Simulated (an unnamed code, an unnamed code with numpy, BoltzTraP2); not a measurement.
# Strain and the band edges of Sr2TeO (invented, alpha-NaFeO2 type), part 2 of 2

What does a small strain do to the gap and valleys of Sr2TeO (invented, alpha-NaFeO2 type)? The cell was relaxed beforehand at this level; its volume lies 5.5 % under that of the starting entry.

unnamed code; DFT PBEsol, scalar-relativistic, plane waves, PAW.

So far. Step 5 (Strained cell: uniform, -0.5 %): The pressure is 0.84 GPa.

### Step 9. Strained cell: along z, -0.5 %

The same strain reversed: the difference of the two runs gives the linear term.

The cell differs from the one that the last finished run ended in (a 7.411 → 7.344 Å, b 7.411 → 7.344 Å, c 7.411 → 7.344 Å, α 31.9 → 32.2°, β 31.9 → 32.2°, γ 31.9 → 32.2°).

File input.yaml:

```yaml
crystal:
  lattice:
    - [2.0374168227, 1.176303151, 6.9573686484]
    - [-2.0374168227, 1.176303151, 6.9573686484]
    - [0.0, -2.3526063021, 6.9573686484]
  atoms:
    - { symbol: O, position: [1.0, 0.0, 0.0] }
    - { symbol: Te, position: [0.5, 0.5, 0.5] }
    - { symbol: Sr, position: [0.2682691391, 0.2682691391, 0.2682691391] }
    - { symbol: Sr, position: [0.7317308609, 0.7317308609, 0.7317308609] }
kpoints:
  mp_grid: { grid: [6, 6, 6] }
hamiltonian:
  xc: pbesol
scf:
  occupations: { method: gaussian, width: 0.01 }
  n_extra_bands: 8
output:
  forces: true
  stress: true
  eigenvalues: true
  eigenstates:
    kpoints:
      - [0.0, 0.5, 0.5]
      - [0.5, 0.0, 0.5]
      - [0.5, 0.5, 0.0]
      - [0.0, 0.0, 0.0]
      - [0.0, 0.0, 0.0]
  write_potential: true
  volumetric_format: npy
relax:
  adjacent_minimum: "off"
  f_tol: 0.002
  max_steps: 30
```

Command:

```sh
> dft run input.yaml --threads 2 --pin off --max-ram 5120MiB --backend cpu --events-out ev --progress --plain --runs-dir out
```

Numbers of over 12 decimals in the logs are rounded to 6 here.

What it wrote:

```text
[...]
Crystal: 4 atoms, lattice volume = 100.045 Å³
Basis set: ecut = 420 eV, 1967 PW (Γ), FFT grids on a1−a2, a2, −a2+a3, exchange–correlation on 60×100×60 points (8 copies of the dense FFT grid, shifted against one another)
Bands: 29, of which v1, the nominal top of the filled ones, is band 21 counted from 1 (20 counted from 0)
Symmetry: 12 space group operations
[...]
--- Relaxed structure (3 steps of the walk, 2 accepted, 0 SCFs on fresh bases) ---
  F+E_penalty+E_count = -14452.27536138 eV   max|allowed force component| = 9.437e-5 eV/Å
  atoms:
    - { symbol: O, position: [1.0, -5.551115123125783e-17, 0.0] }
    - { symbol: Te, position: [0.5, 0.5, 0.500000] }
    - { symbol: Sr, position: [0.268344, 0.268344, 0.268344] }
    - { symbol: Sr, position: [0.731656, 0.731656, 0.731656] }
[key lines of the parts left out:]
SCF converged after 6 iterations
Free energy (F): -14452.275361 eV
Fermi energy:    9.497863 eV
P = ⅓ Tr σ = 0.3002 GPa (3.002 kbar)
```

It took 6.2 s on 2 threads of Intel Xeon Platinum 8488C (Sapphire Rapids), shared host; peak memory 0.49 GiB; 12 s of CPU time.

From the run's Fermi level; bands 1 to 21 are filled. Levels at the listed points:

```
 k1   k2   k3  band 19 (eV)  band 20 (eV)  band 21 (eV)  band 22 (eV)  band 23 (eV)  band 24 (eV)
  0  0.5  0.5         -3.03        -2.337        -1.298        0.4239         3.134         3.483
0.5    0  0.5         -3.03        -2.337        -1.298        0.4239         3.134         3.483
0.5  0.5    0         -3.03        -2.337        -1.298        0.4239         3.134         3.483
  0    0    0        -2.036       -0.4238       -0.4238        0.6636         2.619         2.619
  0    0    0        -2.036       -0.4238       -0.4238        0.6636         2.619         2.619
```

### Step 10. Deformation potentials

Levels of different cells share no zero. Differences between bands need none; single edges are taken against a deep semicore band.

This step: DFT PBEsol, scalar-relativistic, plane waves, PAW (unnamed code with numpy post-processing).

This step gave:

```yaml
modulus_for_uniform_scaling_voigt: 52.5 GPa
conduction_volume_potential: 1.716 eV, from the deepest semicore band
valence_volume_potential: -1.753 eV, from the deepest semicore band
longitudinal_constants: 74.2, 74.2, 95.3 GPa, along x, y and z of the run's Cartesian frame, ions relaxed
effective_acoustic_potentials: 2.2, 3.82 eV, electrons and holes, as the scattering model takes them: the volume part, with a shear part where a uniaxial potential or b and d were obtained; below cubic symmetry the r.m.s. over the strain directions that were run, each counted once
bulk_modulus: 52.5 GPa
volume_deformation_potential_of_the_gap: 3.469 eV, dE_gap/dlnV
pressure_coefficient_of_the_gap: -69.1 meV/GPa
```

Central differences at +-0.005; hydro per unit volume strain; mean over a degenerate set; potential at the nuclei: smooth potential under a Gaussian of 0.2 Å, mean over atoms; neither reference gives absolute potentials. Deformation, by row:

| strain | band | point | kx (Å⁻¹) | ky (Å⁻¹) | kz (Å⁻¹) | dE/d(strain), from the electrostatic potential at the nuclei (eV) | the same from the deepest semicore band (eV) | lowest branch less the mean (eV) | highest branch less the mean (eV) |
| --- | --- | --- | --- | --- | --- | --- | --- | --- | --- |
| hydro | conduction | F | 0.771 | 0.445 | -0.3 | - | 1.716 | - | - |
| hydro | conduction | Γ | 0 | 0 | 0 | - | -3.55 | - | - |
| hydro | valence | Γ | 0 | 0 | 0 | - | -1.753 | 0 | 0 |
| xx | conduction | F | 0.771 | 0.445 | -0.3 | - | 3.788 | - | - |
| xx | conduction | F | 0 | -0.89 | -0.3 | - | 0.57 | - | - |
| xx | conduction | Γ | 0 | 0 | 0 | - | -0.735 | - | - |
| xx | valence | Γ | 0 | 0 | 0 | - | -3.563 | -3.65 | 3.65 |
| zz | conduction | F | 0.771 | 0.445 | -0.3 | - | -0.191 | - | - |
| zz | conduction | Γ | 0 | 0 | 0 | - | -9.029 | - | - |
| zz | valence | Γ | 0 | 0 | 0 | - | 1.795 | 0 | 0 |

One per cent more volume, by uniform scaling, moves the gap of 0.84 eV by +35 meV.

### Step 11. What came out

| Property | Result |
| --- | --- |
| modulus for uniform scaling (Voigt) | 52.5 GPa |
| conduction volume potential | 1.716 eV, from the deepest semicore band |
| valence volume potential | -1.753 eV, from the deepest semicore band |
| longitudinal constants | 74.2, 74.2, 95.3 GPa, along x, y and z of the run's Cartesian frame, ions relaxed |
| effective acoustic potentials | 2.2, 3.82 eV, electrons and holes, as the scattering model takes them: the volume part, with a shear part where a uniaxial potential or b and d were obtained; below cubic symmetry the r.m.s. over the strain directions that were run, each counted once |
| bulk modulus | 52.5 GPa |
| volume deformation potential of the gap | 3.469 eV, dE_gap/dlnV |
| pressure coefficient of the gap | -69.1 meV/GPa |

In words: The gap changes by 3.47 eV per unit of uniform volume strain, and by -69 meV per GPa of hydrostatic pressure. Uniform shrinking of the cell narrows the gap. Differences between bands need no reference. Shifts of a single edge depend on the reference, and the one used here is not absolute. Spin–orbit coupling is left out, which can shift and split bands of the heavier elements. The structure was built on a prototype and is not known to exist; its stability against other structures was not tested. Heavy hole masses rest on level differences of a few meV, which the changing plane-wave count disturbs at this cutoff; they can be off by a quarter. Below cubic symmetry pressure strains the axes unequally, so the pressure coefficient is built from the potentials along the axes and differs from −a/B.

[Launcher and loader lines and one remark on files are left out of these logs.]

[Logs are printed without paths, hosts, clocks, repeated set-up lines and the standing remarks that a program may print on its own settings, such as how far it seeks lower states.]

[Hosts, paths, dates, database ids (printed as entryN), source tags and the programs' standing remarks are cut or masked in the printed files.]
